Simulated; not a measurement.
# 1T-CrTe2 monolayer in a perpendicular field

Wanted: the out-of-plane response of the 1T-CrTe2 monolayer. A positive field points along +c.

Main program and level: unnamed code; plane-wave DFT, r2SCAN-D4, built-in PAW, in the first sound run; inputs show where later runs differ.

## Step 1: Starting point

The cell holds 3 atoms: 2 Te and 1 Cr. Cell: a = 3.690 Å, b = 3.690 Å, c = 37.355 Å, α = 90.0°, β = 90.0°, γ = 120.0°. Vacuum lies along c.

## Step 2: Relaxation

The starting cell is a guess, so the in-plane lattice and the atoms are relaxed first, with the slab cut off from its images along the normal.

input.yaml

```yaml
crystal:
  lattice:
    - [3.69, 0.0, 0.0]
    - [-1.845, 3.19563374, 0.0]
    - [0.0, 0.0, 37.3553769996]
  atoms:
    - { symbol: Te, position: [0.6666666667, 0.3333333333, 0.4577654242] }
    - { symbol: Cr, position: [0.0, 0.0, 0.5], spin: 3.0 }
    - { symbol: Te, position: [0.3333333333, 0.6666666667, 0.5422345758] }
  periodic: [true, true, false]
magnetization:
  spin_polarized: true
kpoints:
  mp_grid: { grid: [12, 12, 1] }
hamiltonian:
  xc: r2scan
  dispersion: d4
scf:
  occupations: { method: fermi_dirac, width: 0.05 }
  convergence: { dr2_threshold: 1.0e-09 }
relax:
  f_tol: 0.004
  max_steps: 90
  cell: {}
output:
  write_potential: true
  write_density: true
  volumetric_format: npy
```

On the command line:

```sh
> dft run input.yaml --threads 4 --pin off --max-ram 12288MiB --backend cpu --events-out ev --progress --plain --runs-dir out
```

Numbers of over 12 decimals in the logs are rounded to 6 here.

The program printed:

```text
Warning: relax.cell: scf.convergence.dr2_threshold = 1e-9 eV is looser than the 1.73346332525e-10 eV advised for a relaxation that steers and ends on the stress (1e-10 eV for each atom of the cell: 3, times the square of relax.cell.stress_2d_tol = 0.05 N/m over 13.2 Å (the atoms' height at the walk's start and 5 Å past either face), 3.801e-2 GPa, over a crystal's default 0.05). What an SCF threshold leaves in a stress goes as its square root, and in the free energy as the threshold itself, and one threshold admits the most on a small cell: [figures from the program's tests cut] Set scf.convergence.dr2_threshold to 1.73346332525e-10 eV or tighter. [rest of the remark cut]
Engine: dft, aarch64-unknown-linux-gnu
Pseudopotentials: kind: paw
Pseudopotential: Te, paw, valence charge 16, recommended cutoff 500 eV (meta_gga), Te.paw
Pseudopotential: Cr, paw, valence charge 14, recommended cutoff 500 eV (meta_gga), Cr.paw
Functional definition: r2SCAN
  parameter k0 = 0.174
  parameter k1 = 0.065
  parameter a1 = 4.9479
  exchange = r2scan_x(k0 = k0, k1 = k1, a1 = a1)
  correlation = r2scan_c
Crystal: 3 atoms, lattice volume = 440.490 Å³
Basis set: ecut = 500 eV, 11249 PW (Γ), exchange–correlation on 108×108×1152 points (64 copies of the dense FFT grid, shifted against one another)
Bands: 30, of which v1, the nominal top of the filled ones, is band 23 counted from 1 (22 counted from 0)
Symmetry: 12 space group operations
Space group: P-3m1 (ITA 164), of the structure as read, at distance tolerance 7.6e-5 Å
Magnetic group: BNS 164.85 (UNI 1315), of the structure as read, at distance tolerance 7.6e-5 Å
k-points: 19 of 144
Non-local potential: Te, projectors of the file, l = 0: 2, l = 1: 2, l = 2: 2, l = 3: 2
Non-local potential: Cr, projectors of the file, l = 0: 3, l = 1: 2, l = 2: 3, l = 3: 1
PAW form: soft (Blöchl's): semilocal exchange-correlation on the pseudo side does not see the compensation charge
PAW frozen core: Te, regenerated for the run's functional (the file was generated under x = pbe(κ = 0.804, μ = 0.219515), c = pbe(β = 0.066725))
PAW frozen core: Cr, regenerated for the run's functional (the file was generated under x = pbe(κ = 0.804, μ = 0.219515), c = pbe(β = 0.066725))
PAW one-centre angular grid: Te, 590 points (default); XC on 160 Gauss nodes
PAW one-centre angular grid: Cr, 590 points (default); XC on 160 Gauss nodes
Initial density: superposition of atomic densities (neutral atoms: chi_scale 0, normalization atom)
Starting moments: Σ|m| = 3 μB on 1 of 3 sites
Initial wavefunctions: pseudopotential atomic-orbital guess
Functional: x = r2scan, c = r2scan; τ floored in thin density (d = 2e-4 eV/Å³)
SCF iter   1: F=—  HF=-17373.937692 eV  |F-HF|=—  |Δ(HF+E_count)|=         —  Δρ=1.66e-2 (↑1.66e-2 ↓1.50e-2)  dr2=4.33e0  dr2_τ=2.06e-2  dr2_m=8.95e-2  M=2.347 μB ∫|m|=3.137 μB  β_m=1.00  ethr=3.10e-3  ⟨swp⟩=18.0  Hψ=8904  notcnv=0
Mixer restart at iter 1: flushing history
preconditioner: auto → LDOS  [metal: Δε(μ)=0.032 eV  Ē_g=8.621 eV  σ=0.050 eV  W_gap=0.16  n_scr=22 (ndim 8)  ℏωp=7.5 eV  f_vac=0.796  D(μ)=2.26/eV (n_scr^D=10)]
spin=Collinear: LDOS preconditioning applied to the charge; magnetization (m = ρ↑ − ρ↓) channel mixes plain (no charge-response kernel on spin).
SCF iter   2: F=—  HF=-17373.601132 eV  |F-HF|=—  |Δ(HF+E_count)|=   3.37e-1  Δρ=1.07e-2 (↑5.92e-3 ↓1.07e-2)  dr2=1.39e0  dr2_τ=5.64e-3  dr2_m=3.58e-2  M=2.360 μB ∫|m|=3.342 μB  β_m=0.80  ethr=3.10e-3  ⟨swp⟩=3.2  Hψ=2767  notcnv=0  defer=72  κ⁻¹=1.0e0(r=1)
SCF iter   3: F=—  HF=-17373.488151 eV  |F-HF|=—  |Δ(HF+E_count)|=   1.13e-1  Δρ=2.82e-3 (↑2.45e-3 ↓2.82e-3)  dr2=8.61e-2  dr2_τ=7.34e-4  dr2_m=1.08e-2  M=2.380 μB ∫|m|=3.498 μB  β_m=1.00  ethr=3.03e-3  ⟨swp⟩=3.2  Hψ=2007  notcnv=0  defer=75  κ⁻¹=6.2e-2(r=2)
SCF iter   4: F=—  HF=-17373.554383 eV  |F-HF|=—  |Δ(HF+E_count)|=         —  Δρ=2.37e-3 (↑2.37e-3 ↓1.30e-3)  dr2=1.18e-2  dr2_τ=5.36e-4  dr2_m=8.92e-3  M=2.443 μB ∫|m|=3.637 μB  β_m=1.00  ethr=1.87e-4  ⟨swp⟩=3.8  Hψ=2637  notcnv=0  defer=79  κ⁻¹=6.2e-2(r=2)
SCF iter   5: F=—  HF=-17373.562573 eV  |F-HF|=—  |Δ(HF+E_count)|=   8.19e-3  Δρ=7.98e-4 (↑7.98e-4 ↓6.78e-4)  dr2=4.19e-3  dr2_τ=9.69e-5  dr2_m=3.80e-4  M=2.442 μB ∫|m|=3.670 μB  β_m=1.00  ethr=2.57e-5  ⟨swp⟩=3.0  Hψ=2396  notcnv=0  defer=79  κ⁻¹=2.1e-3(r=3)
SCF iter   6: F=—  HF=-17373.572749 eV  |F-HF|=—  |Δ(HF+E_count)|=   1.02e-2  Δρ=3.16e-4 (↑3.16e-4 ↓3.05e-4)  dr2=7.44e-4  dr2_τ=2.59e-5  dr2_m=2.44e-5  M=2.441 μB ∫|m|=3.695 μB  β_m=1.00  ethr=9.10e-6  ⟨swp⟩=3.0  Hψ=2458  notcnv=0  defer=79  κ⁻¹=1.7e-4(r=4)
SCF iter   7: F=—  HF=-17373.576672 eV  |F-HF|=—  |Δ(HF+E_count)|=   3.92e-3  Δρ=1.32e-4 (↑1.32e-4 ↓1.13e-4)  dr2=9.77e-5  dr2_τ=3.16e-6  dr2_m=1.87e-5  M=2.444 μB ∫|m|=3.685 μB  β_m=1.00  ethr=1.62e-6  ⟨swp⟩=3.0  Hψ=2514  notcnv=0  defer=79  κ⁻¹=2.9e-5(r=5)
SCF iter   8: F=—  HF=-17373.577279 eV  |F-HF|=—  |Δ(HF+E_count)|=   6.08e-4  Δρ=5.37e-5 (↑5.37e-5 ↓4.55e-5)  dr2=1.44e-5  dr2_τ=5.99e-7  dr2_m=2.12e-6  M=2.448 μB ∫|m|=3.673 μB  β_m=1.00  ethr=2.12e-7  ⟨swp⟩=3.3  Hψ=2437  notcnv=0  defer=79  κ⁻¹=2.5e-6(r=6)
SCF iter   9: F=—  HF=-17373.577316 eV  |F-HF|=—  |Δ(HF+E_count)|=   3.65e-5  Δρ=2.17e-5 (↑2.17e-5 ↓2.08e-5)  dr2=1.91e-6  dr2_τ=1.28e-7  dr2_m=3.19e-7  M=2.449 μB ∫|m|=3.672 μB  β_m=1.00  ethr=3.14e-8  ⟨swp⟩=3.0  Hψ=2172  notcnv=0  defer=79  κ⁻¹=7.1e-7(r=7)
SCF iter  10: F=—  HF=-17373.577321 eV  |F-HF|=—  |Δ(HF+E_count)|=   5.14e-6  Δρ=1.30e-5 (↑1.01e-5 ↓1.30e-5)  dr2=3.34e-7  dr2_τ=3.39e-8  dr2_m=1.74e-7  M=2.448 μB ∫|m|=3.673 μB  β_m=1.00  ethr=4.15e-9  ⟨swp⟩=3.5  Hψ=2455  notcnv=0  defer=79  κ⁻¹=1.4e-7(r=8)
SCF iter  11: F=—  HF=-17373.577323 eV  |F-HF|=—  |Δ(HF+E_count)|=   2.39e-6  Δρ=3.18e-6 (↑3.18e-6 ↓2.73e-6)  dr2=4.65e-8  dr2_τ=1.56e-9  dr2_m=1.38e-9  M=2.447 μB ∫|m|=3.675 μB  β_m=1.00  ethr=7.26e-10  ⟨swp⟩=3.4  Hψ=2379  notcnv=0  defer=79  κ⁻¹=3.4e-8(r=8)
SCF iter  12: F=—  HF=-17373.577324 eV  |F-HF|=—  |Δ(HF+E_count)|=   1.21e-7  Δρ=2.13e-6 (↑2.13e-6 ↓1.34e-6)  dr2=1.22e-8  dr2_τ=5.25e-10  dr2_m=1.89e-9  M=2.447 μB ∫|m|=3.675 μB  β_m=1.00  ethr=1.01e-10  ⟨swp⟩=4.1  Hψ=2600  notcnv=0  defer=79  κ⁻¹=3.9e-7(r=8)
SCF iter  13: F=—  HF=-17373.577324 eV  |F-HF|=—  |Δ(HF+E_count)|=   8.65e-8  Δρ=5.95e-7 (↑5.95e-7 ↓4.45e-7)  dr2=1.44e-9  dr2_τ=3.83e-11  dr2_m=4.07e-10  M=2.448 μB ∫|m|=3.674 μB  β_m=1.00  ethr=2.64e-11  ⟨swp⟩=2.9  Hψ=2183  notcnv=0  defer=79  κ⁻¹=2.5e-7(r=8)
[...]
preconditioner: auto → LDOS  [metal: Δε(μ)=0.019 eV  Ē_g=8.303 eV  σ=0.050 eV  W_gap=0.09  n_scr=16 (ndim 8)  ℏωp=7.5 eV  f_vac=0.796  D(μ)=1.70/eV (n_scr^D=8)]
spin=Collinear: LDOS preconditioning applied to the charge; magnetization (m = ρ↑ − ρ↓) channel mixes plain (no charge-response kernel on spin).
SCF iter   2: F=—  HF=-17373.648776 eV  |F-HF|=—  |Δ(HF+E_count)|=   8.50e-5  Δρ=3.05e-6 (↑3.05e-6 ↓2.76e-6)  dr2=1.89e-7  dr2_τ=4.54e-9  dr2_m=7.76e-9  M=2.555 μB ∫|m|=3.806 μB  β_m=1.00  ethr=1.60e-9  ⟨swp⟩=5.0  Hψ=3172  notcnv=0  κ⁻¹=1.0e0(r=1)
SCF iter   3: F=—  HF=-17373.648776 eV  |F-HF|=—  |Δ(HF+E_count)|=   1.47e-7  Δρ=2.05e-6 (↑2.05e-6 ↓1.89e-6)  dr2=9.96e-8  dr2_τ=7.24e-10  dr2_m=1.11e-9  M=2.555 μB ∫|m|=3.806 μB  β_m=1.00  ethr=4.11e-10  ⟨swp⟩=1.8  Hψ=1384  notcnv=0  κ⁻¹=2.0e-3(r=2)
SCF iter   4: F=—  HF=-17373.648776 eV  |F-HF|=—  |Δ(HF+E_count)|=   7.52e-8  Δρ=1.60e-6 (↑1.60e-6 ↓1.48e-6)  dr2=5.93e-8  dr2_τ=4.33e-10  dr2_m=5.41e-10  M=2.555 μB ∫|m|=3.806 μB  β_m=1.00  ethr=2.17e-10  ⟨swp⟩=1.8  Hψ=1314  notcnv=0  κ⁻¹=1.6e-4(r=3)
SCF iter   5: F=—  HF=-17373.648776 eV  |F-HF|=—  |Δ(HF+E_count)|=   8.72e-8  Δρ=8.57e-7 (↑8.57e-7 ↓8.05e-7)  dr2=1.64e-8  dr2_τ=1.30e-10  dr2_m=1.11e-10  M=2.555 μB ∫|m|=3.806 μB  β_m=1.00  ethr=1.29e-10  ⟨swp⟩=2.3  Hψ=1614  notcnv=0  κ⁻¹=4.1e-5(r=4)
SCF iter   6: F=—  HF=-17373.648776 eV  |F-HF|=—  |Δ(HF+E_count)|=   2.98e-8  Δρ=3.54e-7 (↑3.54e-7 ↓2.85e-7)  dr2=1.64e-9  dr2_τ=1.25e-11  dr2_m=5.53e-11  M=2.555 μB ∫|m|=3.806 μB  β_m=1.00  ethr=3.58e-11  ⟨swp⟩=3.4  Hψ=2350  notcnv=0  κ⁻¹=2.1e-6(r=5)
SCF iter   7: F=—  HF=-17373.648776 eV  |F-HF|=—  |Δ(HF+E_count)|=   5.95e-9  Δρ=9.19e-8 (↑9.19e-8 ↓7.33e-8)  dr2=1.13e-10  dr2_τ=1.83e-12  dr2_m=3.37e-12  M=2.555 μB ∫|m|=3.806 μB  β_m=1.00  ethr=3.57e-12  ⟨swp⟩=3.1  Hψ=1908  notcnv=0  κ⁻¹=2.0e-6(r=6)
iter 8 met the thresholds in force, and the SCF goes on: an eigenvalue changes by 4.83 meV, over its tolerance of 1.08 meV (output.eigenvalues, Limitations)
SCF iter   8: F=-17373.648776 eV  HF=-17373.648776 eV  |F-HF|=7.68e-10  |Δ(HF+E_count)|=  7.86e-10  Δρ=8.23e-8 (↑8.23e-8 ↓7.42e-8)  dr2=1.34e-10  dr2_τ=9.81e-13  dr2_m=4.53e-13  M=2.555 μB ∫|m|=3.806 μB  β_m=1.00  ethr=1.00e-12  ⟨swp⟩=12.1  Hψ=7895  notcnv=0  κ⁻¹=1.8e-6(r=7)
iter 9 met the thresholds in force, and the SCF goes on: an eigenvalue changes by 3.67 meV, over its tolerance of 1.02 meV (output.eigenvalues, Limitations)
SCF iter   9: F=-17373.648776 eV  HF=-17373.648776 eV  |F-HF|=3.20e-10  |Δ(HF+E_count)|=  5.31e-10  Δρ=3.68e-8 (↑3.68e-8 ↓3.35e-8)  dr2=2.56e-11  dr2_τ=2.29e-13  dr2_m=3.50e-13  M=2.555 μB ∫|m|=3.806 μB  β_m=1.00  ethr=1.00e-12  ⟨swp⟩=7.3  Hψ=5407  notcnv=0
Mixer restart at iter 9: flushing history
SCF iter  10: F=-17373.648776 eV  HF=-17373.648776 eV  |F-HF|=1.93e-10  |Δ(HF+E_count)|=  2.11e-10  Δρ=8.08e-8 (↑8.08e-8 ↓3.89e-8)  dr2=1.41e-10  dr2_τ=4.94e-13  dr2_m=2.20e-12  M=2.555 μB ∫|m|=3.806 μB  ethr=1.00e-12  ⟨swp⟩=8.1  Hψ=5904  notcnv=0
SCF 6 converged in 10 iterations: F = -17373.648776 eV  dr2 = 1.41e-10
relax step   6: F+E_penalty+E_count = -17373.64877647 eV  Δ(F+E_penalty+E_count) = +5.594e-5 eV  max|allowed force component| = 4.131e-4 eV/Å  Δτ_max = 0.0000 Å  P = -0.011 N/m  Ω = 439.121 Å³  fix = [c, alpha, beta]  reactions: c -0.000 N/m  stress off target by 1.05e-2 N/m on what of the cell is left free  SCF on the basis re-selected at this cell (its energy is not comparable with the rows above)  (10 SCF iters)
basis re-selected at this cell: Δ(F+E_penalty+E_count) = +5.594e-5 eV, ΔP = -0.002 N/m vs the last step (what re-selecting the basis moved, of the pressure what is left beyond the Pulay correction that the steps carried, after the strain that the cell walked since its last selection, with what the two solves' SCF thresholds leave and, on support functions, any second-order correction that the steps lacked; it is no m [...]
WARN: The output density's exchange-correlation potential varies sharply where the density is thin. Do not read a vacuum level from v_tot or v_xc, or from such a field of the output density. On a cell that repeats whose density bears no net charge and no dipole along the vacuum's axis use v_es (v_loc + v_h of the components); under efield.dipole_correction with no amplitude use v_es + v_field, which holds any externa [...]
SCF converged after 10 iterations
Stability not checked: this state was not tested for a lower state beside it, because the mixer in use, unlike msr1, does not test its closes by its own steps (another_mixer; see scf.mixing.algorithm and scf.lower_state_search)
an eigenvalue changed by more than its tolerance at an iteration that met the thresholds in force, so the SCF went on 2 times, its first undamped step at iteration 9: the last check found none over its tolerance
Magnetization: 2.5553 μB (24.2776 up, 21.7224 down)
Absolute magnetization: 3.8117 μB (∫|ρ↑−ρ↓|, with the PAW one-centre terms)
Spin contamination: 0.3606 ħ² per cell (⟨S²⟩ above its minimum at these occupations)
Per-site moments (μB) at R_I (Å): [(-0.184460, 1.117288), (2.947294, 1.117288), (-0.184460, 1.117288)]
Free energy (F): -17373.648776 eV
Harris-Foulkes:  -17373.648776 eV  (|F-HF|=1.93e-10)
Internal energy: -17373.635700 eV  (E = F + TS)
E sigma→0 (E₀):  -17373.642238 eV
Entropy (-TS):   -0.013076 eV (-4.359 meV/atom)
Fermi energy:    -5.513905 eV
--- Per-component energies (eV) ---
  E_band       = -1475.148381
  E_kinetic    = 702.954529
  E_local      = -128268.183790  (includes V_loc(G=0)·N_el)
  E_nonlocal   = -536.519938
  E_hartree    = 64028.868460
  E_xc         = -366.414169
  E_vxc        = -421.157579  (∫ρ·V_xc dr)
  E_paw        = -10579.894416  (= ΣΔE_a)
  E_vpaw       = -1036.298506  (= ΣTr[D̂ρ^β])
  E_aug_tail   = 0.000151  (compensation charges beyond the density's cutoff)
  E_vtau       = 26.318379  (kinetic-family band-sum trace: ∫τ·v_τ [+ j·A + Jᵃ·Aᵃ] dr)
  E_ewald      = 57645.606508
  E_disp       = -0.350419  (pairwise vdW)
  E_core_change = 0.297384  (= ΣΔE_core)
  E_smearing   = -0.013076  (= −TS)
  E_closure    = -0.000000  (closes the sum)
  Σ components = -17373.648776   (vs F -17373.648776, Δ=0.00e0)
--- Forces (eV/Å), atoms counted from 1 ---
  atom   1  Te    -0.00000000     0.00000000    -0.00041315
  atom   2  Cr     0.00000000     0.00000000     0.00000000
  atom   3  Te     0.00000000    -0.00000000     0.00041315
  max |Σ_I F_I| component: 8.67e-19 eV/Å
--- 2D stress c σ (N/m, compression-positive) ---
       -0.010523       0.000000      -0.000000
       -0.000000      -0.010523       0.000000
       -0.000000       0.000000      -0.000000
  P = ½ c Tr σ = -0.0105 N/m
--- Band table (eV; the first three rows and the last of 38) ---
  k-point 0 ↑: bands = [... 19 lower, -6.7597, -6.7597, -6.7045, -6.5263, -3.6288, -3.6288, -2.0875, -2.0875, ... 3 higher]
  k-point 1 ↑: bands = [... 19 lower, -6.9245, -6.8198, -6.7357, -6.2782, -4.1299, -3.7500, -2.6265, -2.2008, ... 3 higher]
  k-point 2 ↑: bands = [... 19 lower, -7.2815, -6.9735, -6.8169, -6.0260, -5.0548, -4.0981, -3.4734, -2.4162, ... 3 higher]
  k-point 18 ↓: bands = [... 19 lower, -8.2911, -6.9993, -6.9993, -2.3890, -2.3172, -2.3172, -2.1176, -2.1176, ... 3 higher]
  the weakly bound empty levels are not read free of the cell's end (no_gap_told)
--- Relaxed structure (5 steps of the walk, 5 accepted, 1 SCFs on fresh bases) ---
  F+E_penalty+E_count = -17373.64877647 eV   max|allowed force component| = 4.131e-4 eV/Å   (the final SCF, on the basis selected at the relaxed cell)
  cell:  # Å, volume = 439.1213 Å³
    - [3.684261, 0, 0]
    - [-1.842131, 3.190664, 0]
    - [0, 0, 37.3553769996]
  atoms:
    - { symbol: Te, position: [0.666667, 0.333333, 0.455111] }
    - { symbol: Cr, position: [0, 0, 0.500000] }
    - { symbol: Te, position: [0.333333, 0.666667, 0.544889] }
```

Elapsed: 2.8 min, on 4 threads of Arm Neoverse V1, shared host; peak memory 1.9 GiB.

The steps of the relaxation:

| step | energy less that of the first step (eV) | largest force component (eV/Å) | volume (Å³) |
| --- | --- | --- | --- |
| 1 | 0.0000 | 0.7587 | 440.49 |
| 2 | -0.0117 | 0.6145 | 438.54 |
| 3 | -0.0709 | 0.0628 | 439.83 |
| 4 | -0.0715 | 0.0064 | 439.31 |
| 5 | -0.0715 | 0.0004 | 439.12 |
| 6* | -0.0715 | 0.0004 | 439.12 |

Relaxation steps marked * repeat the geometry before them on a plane-wave basis chosen anew for their cell, so energy and pressure can jump there.

The run keeps the 12 symmetry operations that it works with, so distortions that break them were not tested.

| cell as run | before | after | change |
| --- | --- | --- | --- |
| a (Å) | 3.690 | 3.684 | -0.2 % |
| b (Å) | 3.690 | 3.684 | -0.2 % |

The atoms that moved most (Å, along periodic axes as changes of fractional coordinates times the final cell, across vacuum about the mean position):

| atom | dx | dy | dz | length |
| --- | --- | --- | --- | --- |
| Te1 | 0.000 | 0.000 | -0.099 | 0.099 |
| Te3 | 0.000 | 0.000 | 0.099 | 0.099 |

Final coordinates:

```cif
data_structure
_symmetry_space_group_name_H-M 'P 1'
_symmetry_Int_Tables_number 1
_cell_length_a 3.6843
_cell_length_b 3.6843
_cell_length_c 37.3554
_cell_angle_alpha 90.000
_cell_angle_beta 90.000
_cell_angle_gamma 120.000
_cell_volume 439.12
loop_
_atom_site_label
_atom_site_type_symbol
_atom_site_fract_x
_atom_site_fract_y
_atom_site_fract_z
_atom_site_occupancy
Te1 Te 0.66667 0.33333 0.45511 1
Cr2 Cr 0.00000 0.00000 0.50000 1
Te3 Te 0.33333 0.66667 0.54489 1
```

This step gave:

```yaml
energy_at_zero_smearing: -17373.6422 eV
total_moment: 2.555 μB
site_moments: -0.1845, 2.947, -0.1845 μB
```

Site moment by atom:

| atom | site moment (μB) |
| --- | --- |
| Te1 | -0.18 |
| Cr2 | 2.95 |
| Te3 | -0.18 |

The lattice constant a goes from 3.690 to 3.684 Å.

(Part 1 of 4 ends here.)

[Logs are printed without paths, hosts, clocks, repeated set-up lines and the standing remarks that a program may print on its own settings, such as how far it seeks lower states.]

[Hosts, paths, dates, database ids (printed as entryN), source tags and the programs' standing remarks are cut or masked in the printed files.]

[Maps of the electrostatic potential energy from the program leave out the sawtooth potential of an applied field or a dipole correction, so their vacuum need not be flat; planar profiles and work functions include it.]
